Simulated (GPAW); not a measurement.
Entries from a set of simulations; values are calculated unless marked as measured.

### 2H-WTe2 monolayer in an electric field

The cell holds 3 atoms: 2 Te and 1 W. Its edges and angles: a = 3.550 Å, b = 3.550 Å, c = 17.625 Å, α = 90.0°, β = 90.0°, γ = 120.0°. Vacuum lies along c.

| Property | Result |
| --- | --- |
| method | GPAW, PAW setups; slab in vacuum (and 2 further levels or steps) |
| program | GPAW 26.7.0 |
| settings of one run | mode pw, cutoff 400 eV, PBE, k mesh (9, 9), fermi-dirac smearing, smearing width 0.05 eV, nbands 160, dipole on, probe 4.8 Å, vac 7 Å |
| cost | 10 runs, 12 min in all on 1 thread of Arm Neoverse V2, shared host (the runs of this entry) |
| notes | The layer’s cell and atoms come from the relaxation; spin-orbit coupling and temperature are left out. |
| work function, both faces (Fermi level placed in the gap by the smearing) | 4.16 eV |
| ionisation energy from the upper face (highest filled level on the mesh) | 4.70 eV |
| electron affinity from the upper face (lowest empty Kohn-Sham level on the mesh) | 3.62 eV |
| dipole along the normal | -5.8e-4 e Å, near the numerical noise |
| induced dipole per field | 0.379 e Å per V/Å |
| out-of-plane polarisability per area, α/(ε0 A) | 6.29 Å |

The field induces 0.379 e Å per V/Å, a polarisable thickness α/(ε0 A) of 6.29 Å beside 3.62 Å between the outermost nuclei. A perfect conductor would give the distance between its two image planes; a dielectric of thickness t gives t(1 - 1/ε). The levels nearest the Fermi level on the mesh lie 1.08 eV apart, so the slab is gapped there: the smearing puts the Fermi level inside the gap, and from either face the ionisation energy is the work function plus 0.54 eV. Both are Kohn-Sham levels on the mesh, and semilocal gaps are too small, so the affinity tends to come out too large and the ionisation energy too small.

[Hosts, paths, dates, database ids (printed as entryN), source tags and the programs' standing remarks are cut or masked in the printed files.]
